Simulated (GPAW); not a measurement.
**O vacancy in NiO2 monolayer: the Ni K absorption edge**

What would an atomic-resolution core-loss or X-ray measurement see at and around this defect? System: O vacancy in NiO2 monolayer.

Calculated with GPAW 26.7.0; X-ray absorption from dipole matrix elements to empty bands, plane-wave PAW PBE.

**1. Starting point**

The cell holds 20 atoms: 7 Ni and 13 O. Cell: a = 7.514 Å, b = 7.514 Å, c = 11.500 Å, α = 90.0°, β = 90.0°, γ = 120.0°. It derives from NiO2. O vacancy, neutral, in a 21-site supercell of NiO2 monolayer. Vacuum lies along c.

**2. Relaxation**

The cell was built by hand, so its atoms are relaxed first: near-edge features follow bond lengths closely.

relax.py

```python
import numpy as np
from ase import Atoms
from ase.parallel import parprint, paropen
from gpaw import GPAW, PW, FermiDirac, Mixer, MixerDif, setup_paths
from ase.optimize import BFGS

atoms = Atoms('Ni7O13',
    cell=[[-7.1, 2.45951215, 0],
     [1.42, -7.37853644, 0],
     [0, 0, 11.5]],
    scaled_positions=[[0, 0, 0.5],
     [0.4285714, 0.1428571, 0.5],
     [0.8571429, 0.2857143, 0.5],
     [0.2857143, 0.4285714, 0.5],
     [0.7142857, 0.5714286, 0.5],
     [0.1428571, 0.7142857, 0.5],
     [0.5714286, 0.8571429, 0.5],
     [0.1904762, 0.952381, 0.5826087],
     [0.6190476, 0.0952381, 0.5826087],
     [0.047619, 0.2380952, 0.5826087],
     [0.4761905, 0.3809524, 0.5826087],
     [0.9047619, 0.5238095, 0.5826087],
     [0.3333333, 0.6666667, 0.5826087],
     [0.952381, 0.7619048, 0.4173913],
     [0.3809524, 0.9047619, 0.4173913],
     [0.8095238, 0.047619, 0.4173913],
     [0.2380952, 0.1904762, 0.4173913],
     [0.6666667, 0.3333333, 0.4173913],
     [0.0952381, 0.4761905, 0.4173913],
     [0.5238095, 0.6190476, 0.4173913]],
    magmoms=[0.3, 0.0, 0.0, 0.0, 0.3, 0.0, 0.3, 0.0, 0.0, 0.0, 0.0, 0.0, 0.0, 0.0, 0.0, 0.0, 0.0, 0.0, 0.0, 0.0],
    pbc=True)
atoms.calc = GPAW(legacy_gpaw=True, mode=PW(450), xc='PBE', setups={},
    kpts={'size': (3, 3, 1), 'gamma': True}, occupations=FermiDirac(0.08),
    charge=0, mixer=MixerDif(0.05, 8, 50), maxiter=150,
    convergence={'density': 0.0001}, txt='relax.txt')
steps = []
opt = BFGS(atoms, logfile='-')
opt.attach(lambda: steps.append([atoms.get_potential_energy(), float(np.linalg.norm(atoms.get_forces(), axis=1).max())]))
done = opt.run(fmax=0.06, steps=35)
out = dict(done=bool(done), steps=steps, frac=atoms.get_scaled_positions().tolist())
import json
with paropen('out.json', 'w') as f:
    json.dump(out, f)
```

Launch:

```console
> OMP_NUM_THREADS=1 mpirun -n 4 gpaw python relax.py
```

Numbers of over 12 decimals in the logs are rounded to 6 here.

The log of the run:

```text
Input parameters:
  convergence: {density: 0.0001}
  kpts: {gamma: True,
         size: (3, 3, 1)}
  maxiter: 150
  mixer: {backend: pulay,
          beta: 0.05,
          method: difference,
          nmaxold: 8,
          weight: 50}
  mode: {ecut: 450.000000,
         name: pw}
  occupations: {fixmagmom: False,
                name: fermi-dirac,
                width: 0.08}
  xc: PBE

Initialize ...

[...]
Forces in eV/Ang:
[...]
18 O    -0.00011   -0.00009    0.04013
 19 O     0.01111    0.01434   -0.01517
Step     Time          Energy          fmax
BFGS:    0 22:48:54     -118.982637        0.942606
BFGS:    1 22:51:00     -119.049511        0.517277
BFGS:    2 22:53:14     -119.095186        0.189836
BFGS:    3 22:54:39     -119.099916        0.157854
BFGS:    4 22:56:28     -119.105779        0.065104
BFGS:    5 22:57:37     -119.106501        0.047960
[key lines of the parts left out:]
Converged after 8 iterations.
Dipole moment: (-0.074492, 0.032459, 0.065431) |e|*Ang
Free energy:   -119.106501
Fermi level: -3.17771
```

Elapsed: 12 min, on 4 MPI ranks of Arm Neoverse V2, shared host; peak memory 0.51 GiB; 50 min of CPU time.

In 5 steps the energy fell by 123 meV (energies extrapolated to zero smearing) and the largest force to 0.048 eV/Å. Atom 18 (O; the text counts from 1, the script from 0) is among those that moved most, by 0.04 Å.

**3. Ground state of the crystal**

The ground state comes first: it tells whether the system has a gap, which decides how the excited electron is treated.

scf.py

```python
import numpy as np
from ase import Atoms
from ase.parallel import parprint, paropen
from gpaw import GPAW, PW, FermiDirac, Mixer, MixerDif, setup_paths
from gpaw.test import gen
setup_paths.insert(0, '.')
gen('Ni', name='nch1s', xcname='PBE', corehole=(1, 0, 0), write_xml=True)
from gpaw.mpi import world
world.barrier()

atoms = Atoms('Ni7O13',
    cell=[[-7.1, 2.45951215, 0],
     [1.42, -7.37853644, 0],
     [0, 0, 11.5]],
    scaled_positions=[[0.9967749, 0.99751, 0.4987546],
     [0.4285723, 0.1428549, 0.5001286],
     [0.8566264, 0.2852829, 0.5002545],
     [0.2861479, 0.4284879, 0.5002573],
     [0.7150197, 0.5746539, 0.4987501],
     [0.1429408, 0.7148021, 0.500257],
     [0.5739214, 0.8564114, 0.4987575],
     [0.1880661, 0.9520451, 0.5828069],
     [0.6193978, 0.0931815, 0.5828084],
     [0.0456175, 0.2357031, 0.5825947],
     [0.4782611, 0.3833563, 0.582804],
     [0.9043594, 0.5258126, 0.5825919],
     [0.3357376, 0.6670725, 0.5825951],
     [0.9485101, 0.7628494, 0.4191204],
     [0.3764008, 0.9054724, 0.4163117],
     [0.808575, 0.0427962, 0.4191191],
     [0.2433656, 0.1950259, 0.4163117],
     [0.6659398, 0.3280507, 0.4163069],
     [0.0952426, 0.476189, 0.4173582],
     [0.5286266, 0.6229244, 0.4191214]],
    magmoms=[0.3, 0.0, 0.0, 0.0, 0.3, 0.0, 0.3, 0.0, 0.0, 0.0, 0.0, 0.0, 0.0, 0.0, 0.0, 0.0, 0.0, 0.0, 0.0, 0.0],
    pbc=True)
atoms.calc = calc = GPAW(legacy_gpaw=True, mode=PW(450), xc='PBE', setups={4: 'nch1s'},
    kpts={'size': (3, 3, 1), 'gamma': True}, occupations=FermiDirac(0.05),
    charge=0, mixer=MixerDif(0.05, 8, 50), maxiter=150,
    convergence={'density': 0.0001}, txt='scf.txt')
energy = atoms.get_potential_energy() + calc.get_reference_energy()
ef = calc.get_fermi_level()
out = dict(energy=energy, fermi=ef, forces=atoms.get_forces().tolist(), magmoms=atoms.get_magnetic_moments().tolist())
parprint(f'all-electron energy {energy:.4f} eV, Fermi level {ef:.4f} eV')
ev = np.array([[calc.get_eigenvalues(k, s) for k in range(len(calc.get_ibz_k_points()))] for s in range(calc.get_number_of_spins())])
out['homo'], out['lumo'], out['counts'] = ev[ev < ef].max(), ev[ev > ef].min(), sorted(set((ev < ef).sum((0, 2)).tolist()))
out['filled'] = (ev[:, 0] < ef).sum(1).tolist()
import json
with paropen('out.json', 'w') as f:
    json.dump(out, f)
```

Launch:

```console
> OMP_NUM_THREADS=1 mpirun -n 4 gpaw python scf.py
```

The log of the run:

```text
Input parameters:
  convergence: {density: 0.0001}
  kpts: {gamma: True,
         size: (3, 3, 1)}
  maxiter: 150
  mixer: {backend: pulay,
          beta: 0.05,
          method: difference,
          nmaxold: 8,
          weight: 50}
  mode: {ecut: 450.000000,
         name: pw}
  occupations: {fixmagmom: False,
                name: fermi-dirac,
                width: 0.05}
  setups: {4: nch1s}
  xc: PBE

Initialize ...

[... PAW data sets ...]

Reference energy: -316107.069692  # eV

Spin-polarized calculation.
Initial magnetic moment: 0.900000

[... convergence settings ...]
Symmetries present (total): 1
  [... symmetry matrices ...]

9 k-points: 3 x 3 x 1 Monkhorst-Pack grid
5 k-points in the irreducible part of the Brillouin zone
       k-points in crystal coordinates                weights
   0:     0.00000000    0.00000000    0.00000000          1/9
   1:     0.00000000    0.33333333    0.00000000          2/9
   2:     0.33333333   -0.33333333    0.00000000          2/9
   3:     0.33333333    0.00000000    0.00000000          2/9
   4:     0.33333333    0.33333333    0.00000000          2/9

Wave functions: Plane wave expansion
  Cutoff energy: 450.000 eV
  Number of coefficients (min, max): 12105, 12249
  Pulay-stress correction: 0.000000 eV/Ang^3 (de/decut=0.000000)
  Using FFTW library
  Wavefunction extrapolation:
    Improved wavefunction reuse through dual PAW basis

Occupation numbers: Fermi-Dirac:
  width: 0.0500  # eV

Eigensolver
   Davidson(niter=2)

Densities:
  Coarse grid: 40*40*60 grid
  Fine grid: 80*80*120 grid
  Total Charge: 0.000000

Density mixing:
  Method: difference
  Backend: pulay
  Linear mixing parameter: 0.05
  old densities: 8
  Width of damping distribution: 1.1
  Damping of long wavelength oscillations: 50

[... Hamiltonian set-up ...]
Number of atoms: 20
Number of atomic orbitals: 136
Number of bands in calculation: 119
Number of valence electrons: 190
Bands to converge: occupied

... initialized

Initializing position-dependent things.

Density initialized from atomic densities
Creating initial wave functions:
  119 bands from LCAO basis set

                O

          O Ni   O Ni    O
                   ONi
             NiO     O
        Ni     Ni    ONi

                  O

Atomic positions and initial magnetic moments

Positions:
   0 Ni    -5.660638   -4.908584    5.735678    ( 0.0000,  0.0000,  0.3000)
   1 Ni    -2.840009    0.000019    5.751479    ( 0.0000,  0.0000,  0.0000)
   2 Ni    -5.676946    0.001913    5.752927    ( 0.0000,  0.0000,  0.0000)
   3 Ni    -1.423197   -2.457829    5.752959    ( 0.0000,  0.0000,  0.0000)
   4 Ni    -4.260631   -2.481505    5.735626    ( 0.0000,  0.0000,  0.3000)
   5 Ni     0.000139   -4.922629    5.752955    ( 0.0000,  0.0000,  0.0000)
   6 Ni    -2.858738   -4.907496    5.735711    ( 0.0000,  0.0000,  0.3000)
[...]
17 O     -4.262341   -0.782647    4.787529    ( 0.0000,  0.0000,  0.0000)
  18 O     -0.000034   -3.279328    4.799619    ( 0.0000,  0.0000,  0.0000)
  19 O     -2.868696   -3.296107    4.819896    ( 0.0000,  0.0000,  0.0000)

Unit cell:
           periodic     x           y           z      points  spacing
  1. axis:    yes   -7.100000    2.459512    0.000000    40     0.1627
  2. axis:    yes    1.420000   -7.378536    0.000000    40     0.1627
  3. axis:    yes    0.000000    0.000000   11.500000    60     0.1917

  Lengths:   7.513934   7.513934  11.500000
  Angles:   90.000000  90.000000 120.000000

Effective grid spacing dv^(1/3) = 0.1803

iter:   1  -125.496297                   +0.9002
iter:   2  -122.211690   -0.52  -1.21    +0.2727
iter:   3  -119.870494   -0.86  -1.29    +0.0299
iter:   4  -119.671134   -1.50  -1.47    +0.0192
iter:   5  -119.524721   -1.64  -1.49    -0.0001
iter:   6  -119.523563   -1.60  -1.82    -0.0017
iter:   7  -119.214697   -2.47  -1.96    -0.0006
[...]
iter:  22  -119.102308c  -6.68  -4.73c   -0.0000
iter:  23  -119.102308c  -6.92  -4.91c   -0.0000
iter:  24  -119.102308c  -7.15  -5.04c   -0.0000
iter:  25  -119.102308c  -7.39  -5.21c   -0.0000
iter:  26  -119.102308c  -7.63c -5.51c   +0.0000

Converged after 26 iterations.

Dipole moment: (-0.074103, 0.032823, 0.064972) |e|*Ang

Total magnetic moment: (0.000000, 0.000000, 0.000000)
Local magnetic moments:
   0 Ni ( 0.000000,  0.000000, -0.000001)
   1 Ni ( 0.000000,  0.000000,  0.000000)
   2 Ni ( 0.000000,  0.000000, -0.000000)
   3 Ni ( 0.000000,  0.000000,  0.000000)
   4 Ni ( 0.000000,  0.000000,  0.000001)
   5 Ni ( 0.000000,  0.000000, -0.000000)
   6 Ni ( 0.000000,  0.000000,  0.000000)
   7 O  ( 0.000000,  0.000000, -0.000000)
   8 O  ( 0.000000,  0.000000,  0.000000)
   9 O  ( 0.000000,  0.000000, -0.000000)
  10 O  ( 0.000000,  0.000000,  0.000000)
  11 O  ( 0.000000,  0.000000,  0.000000)
  12 O  ( 0.000000,  0.000000,  0.000000)
  13 O  ( 0.000000,  0.000000,  0.000000)
[...]
17 O  ( 0.000000,  0.000000,  0.000000)
  18 O  ( 0.000000,  0.000000, -0.000000)
  19 O  ( 0.000000,  0.000000, -0.000000)

Energy contributions relative to reference atoms: (reference = -316107.069692)

Kinetic:        +38.659082
Potential:      -35.668906
External:        +0.000000
XC:            -122.094852
Entropy (-ST):   -0.000897
Local:           +0.002817
SIC:             +0.000000
--------------------------
Free energy:   -119.102757
Extrapolated:  -119.102308

Spin contamination: 0.000003 electrons
Showing only first 2 kpts
                      Up                     Down
 Kpt  Band  Eigenvalues  Occupancy  Eigenvalues  Occupancy
  0    93     -3.75182    0.99999     -3.75182    0.99999
  0    94     -3.67460    0.99995     -3.67460    0.99995
  0    95     -2.71290    0.00010     -2.71290    0.00010
  0    96     -2.71273    0.00010     -2.71273    0.00010

  1    93     -3.68185    0.99996     -3.68186    0.99996
  1    94     -3.57555    0.99967     -3.57555    0.99967
  1    95     -2.77412    0.00033     -2.77412    0.00033
  1    96     -2.71066    0.00009     -2.71066    0.00009

Fermi level: -3.17473

Gap: 0.695 eV
Transition (v -> c):
  (s=0, k=4, n=94, [0.33, 0.33, 0.00]) -> (s=0, k=4, n=95, [0.33, 0.33, 0.00])
No difference between direct/indirect transitions

Forces in eV/Ang:
  0 Ni   -0.00480   -0.01422   -0.04614
  1 Ni   -0.00002    0.00001    0.01143
  2 Ni   -0.01343    0.03929   -0.01766
  3 Ni   -0.02735   -0.03134   -0.01743
  4 Ni   -0.00988    0.01120   -0.04646
  5 Ni    0.04069   -0.00805   -0.01744
  6 Ni    0.01451    0.00293   -0.04602
[...]
17 O    -0.00504    0.02131    0.02175
 18 O    -0.00011   -0.00009    0.03869
 19 O     0.01258    0.01461   -0.01567
Scalar-relativistic atomic PBE calculation for Ni (Nickel, Z=28)
Core hole in 1s state (1s occupation: 2.0)
600 radial gridpoints.
|------------------------------------------------|
|------------------------------------------------|
[... the atom generator's iteration count ...]

Energy contributions:
-------------------------
Kinetic:    +1540.929779
XC:           -63.221932
Potential:  -2997.953785
-------------------------
Total:      -1520.245939

state      eigenvalue         ekin         rmax
-----------------------------------------------
1s^2.0 :  -301.662818   390.204282        0.035
2s^2.0 :   -36.071156    72.699164        0.205
2p^6.0 :   -31.042670    70.832382        0.165
3s^2.0 :    -4.079976    15.945930        0.639
3p^6.0 :    -2.623679    13.987349        0.647
3d^8.0 :    -0.326137     8.968058        0.630
4s^2.0 :    -0.207324     1.284088        2.237
4p^0.0 :    -0.045048     0.515423        3.183
-----------------------------------------------
(units: Bohr and Hartree)

Generating PAW setup
Kinetic energy of the core from tauc = 1395.318382
Cutoffs:
rc(s)=2.200
rc(p)=2.280
rc(d)=2.150
rc(vbar)=2.220
rc(comp)=2.180
rc(nct)=2.280

Kinetic energy of the core states: 1382.693043
Charge: 0.0
Core electrons: 12.0
Valence electrons: 16.0
Pseudo-core charge: 0.042185
Shape function alpha=2.104
Pseudo-electron charge 4.261557
state    eigenvalue         norm
--------------------------------
4s(2) :    -0.207324     1.058068
*s    :     0.792676
3p(6) :    -2.623679     0.051383
4p(0) :    -0.045048     1.003472
3d(8) :    -0.326137     0.224367
*d    :     0.673863
--------------------------------

Diagonalizing with gridspacing h=0.050

state   all-electron     PAW
-------------------------------
4s:      -0.207324    -0.207563
3p:      -2.623679    -2.624413
3d:      -0.326137    -0.326889
*f:                    0.070702
-------------------------------
all-electron energy -316226.1720 eV, Fermi level -3.1747 eV
```

Elapsed: 3.7 min, on 4 MPI ranks; peak memory 0.48 GiB; 15 min of CPU time.

The mesh shows a gap of 0.70 eV. The excited electron is kept all the same, which keeps the cell neutral.

**4. Cell without a hole, the energy reference**

The photon energy needs a difference of total energies, so the cell and mesh of the coming hole run are first run without a hole.

scf.py: that of step 3 with these lines changed.

```diff
@@ -37,3 +37,3 @@
 atoms.calc = calc = GPAW(legacy_gpaw=True, mode=PW(450), xc='PBE', setups={4: 'nch1s'},
-    kpts={'size': (3, 3, 1), 'gamma': True}, occupations=FermiDirac(0.05),
+    kpts={'size': (3, 3, 1), 'gamma': True}, occupations=FermiDirac(0.02),
     charge=0, mixer=MixerDif(0.05, 8, 50), maxiter=150,
```

The log of the run:

```text
Input parameters:
  convergence: {density: 0.0001}
  kpts: {gamma: True,
         size: (3, 3, 1)}
  maxiter: 150
  mixer: {backend: pulay,
          beta: 0.05,
          method: difference,
          nmaxold: 8,
          weight: 50}
  mode: {ecut: 450.000000,
         name: pw}
  occupations: {fixmagmom: False,
                name: fermi-dirac,
                width: 0.02}
  setups: {4: nch1s}
  xc: PBE

[...]
*s    :     0.792676
3p(6) :    -2.623679     0.051383
4p(0) :    -0.045048     1.003472
3d(8) :    -0.326137     0.224367
*d    :     0.673863
--------------------------------

Diagonalizing with gridspacing h=0.050

state   all-electron     PAW
-------------------------------
4s:      -0.207324    -0.207563
3p:      -2.623679    -2.624413
3d:      -0.326137    -0.326889
*f:                    0.070702
-------------------------------
all-electron energy -316226.1723 eV, Fermi level -3.1672 eV
[key lines of the parts left out:]
Converged after 26 iterations.
Dipole moment: (-0.074084, 0.032849, 0.064946) |e|*Ang
Free energy:   -119.102654
Fermi level: -3.16721
```

The job ended after 3.7 min (4 MPI ranks; peak memory 0.48 GiB).

Reference energy: -316226.172 eV with the cores included.

(Continued in part 2 of 2.)

[Banner, clock and machine lines of the logs are left out without a mark of their own.]

[Logs are printed without paths, hosts, clocks, repeated set-up lines and the standing remarks that a program may print on its own settings, such as how far it seeks lower states.]

[Hosts, paths, dates, database ids (printed as entryN), source tags and the programs' standing remarks are cut or masked in the printed files.]

[Lists of maxima count a maximum above −3 eV only where it reaches 4 % of the highest in the window and stands out from its surroundings by 2 % of it (1.5 % where it reaches 55 %); shoulders and weaker maxima are passed over, and of the rest the first, up to two pre-edge ones and the few strongest are named.]
